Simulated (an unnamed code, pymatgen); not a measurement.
# Powder pattern of SbMo2N

```cif
data_sample
_cell_length_a 3.33560
_cell_length_b 3.33560
_cell_length_c 12.49698
_cell_angle_alpha 90.0000
_cell_angle_beta 90.0000
_cell_angle_gamma 120.0000
_space_group_name_H-M_alt 'P6_3/mmc'
_space_group_IT_number 194
loop_
_space_group_symop_operation_xyz
  'x,y,z'
  '-x,-y,-z'
  'x-y,x,z+1/2'
  '-x+y,-x,-z+1/2'
  '-y,x-y,z'
  'y,-x+y,-z'
  '-x,-y,z+1/2'
  'x,y,-z+1/2'
  '-x+y,-x,z'
  'x-y,x,-z'
  'y,-x+y,z+1/2'
  '-y,x-y,-z+1/2'
  '-y,-x,-z+1/2'
  'y,x,z+1/2'
  '-x,-x+y,-z'
  'x,x-y,z'
  '-x+y,y,-z+1/2'
  'x-y,-y,z+1/2'
  'y,x,-z'
  '-y,-x,z'
  'x,x-y,-z+1/2'
  '-x,-x+y,z+1/2'
  'x-y,-y,-z'
  '-x+y,y,z'
loop_
_atom_site_label
_atom_site_type_symbol
_atom_site_fract_x
_atom_site_fract_y
_atom_site_fract_z
_atom_site_occupancy
  Sb1 Sb 0.666667 0.333333 0.250000 1
  Mo1 Mo 0.333333 0.666667 0.07605 1
  N1 N 0.000000 0.000000 0.500000 1
```

The structure is made up (other elements in a known structure type) and was relaxed with DFT (PBE) in that symmetry; it need not be stable.

Give the powder pattern for Co Kα1 X-rays, λ = 1.78896 Å, 2θ from 10° to 90° (lines of intensity 1 or more; isotropic B of 1.23 Å² (Sb), 1.02 Å² (Mo) and 1.95 Å² (N)).

| 2θ (°) | d (Å) | I | hkl |
| --- | --- | --- | --- |
| 33.273 | 3.1242 | 2.4 | 004 |
| 36.076 | 2.8887 | 25.7 | 100 |
| 37.061 | 2.8145 | 1.5 | 101 |
| 44.273 | 2.3738 | 100.0 | 103 |
| 50.866 | 2.0828 | 12.8 | 006 |
| 63.936 | 1.6895 | 11.2 | 106 |
| 64.867 | 1.6678 | 20.9 | 110 |
| 72.171 | 1.5187 | 1.3 | 107 |
| 76.529 | 1.4444 | 2.6 | 200 |
| 81.909 | 1.3647 | 14.1 | 203 |
| 86.798 | 1.3019 | 14.8 | 116 |

The strongest lines are 103 at 44.27°, 100 at 36.08° and 110 at 64.87°. These are simulated lines (pymatgen; kinematic powder X-ray diffraction, neutral independent atoms without anomalous dispersion, Lorentz-polarisation factor of an unpolarised beam without monochromator).

Intensity goes as |F|² × multiplicity × Lorentz-polarisation factor, with F = Σ f exp(−B s²) × Σ exp 2πi(hx + ky + lz) over the elements, s = sin θ/λ (f in electrons):

| hkl | s (Å⁻¹) | Sb: f·T × phase sum | Mo: f·T × phase sum | N: f·T × phase sum | abs F | m | LP | I |
| --- | --- | --- | --- | --- | --- | --- | --- | --- |
| 103 | 0.211 | 38.21 × (-1.73) | 31.20 × (-3.43) | 4.03 × (0.00) | 173.2 | 12 | 11.5 | 100.0 |
| 004 | 0.160 | 42.08 × (2.00) | 34.47 × (-1.34) | 4.96 × (2.00) | 48.0 | 2 | 21.6 | 2.4 |
| 203 | 0.366 | 27.32 × (1.73) | 22.51 × (3.43) | 2.01 × (0.00) | 124.6 | 12 | 3.1 | 14.1 |

For 103, |F| is 83 % of what all atoms in phase would give; for 004 it is 21 %.

Measured cost of the runs behind these results (SbMo2N), all on 4 threads of Intel Xeon Platinum 8375C at 2.90GHz (Ice Lake), shared host:

| program | run | level | atoms | k-mesh | cutoff | wall time |
| --- | --- | --- | --- | --- | --- | --- |
| pymatgen | X-ray powder pattern | – | – | – | – | 1.5 s |
| unnamed code | cell relaxation | PBE | 8 | 9×9×3 | 420 eV | 24 s |

[Logs are printed without paths, hosts, clocks, repeated set-up lines and the standing remarks that a program may print on its own settings, such as how far it seeks lower states.]

[A formula made up here can match a known compound.]
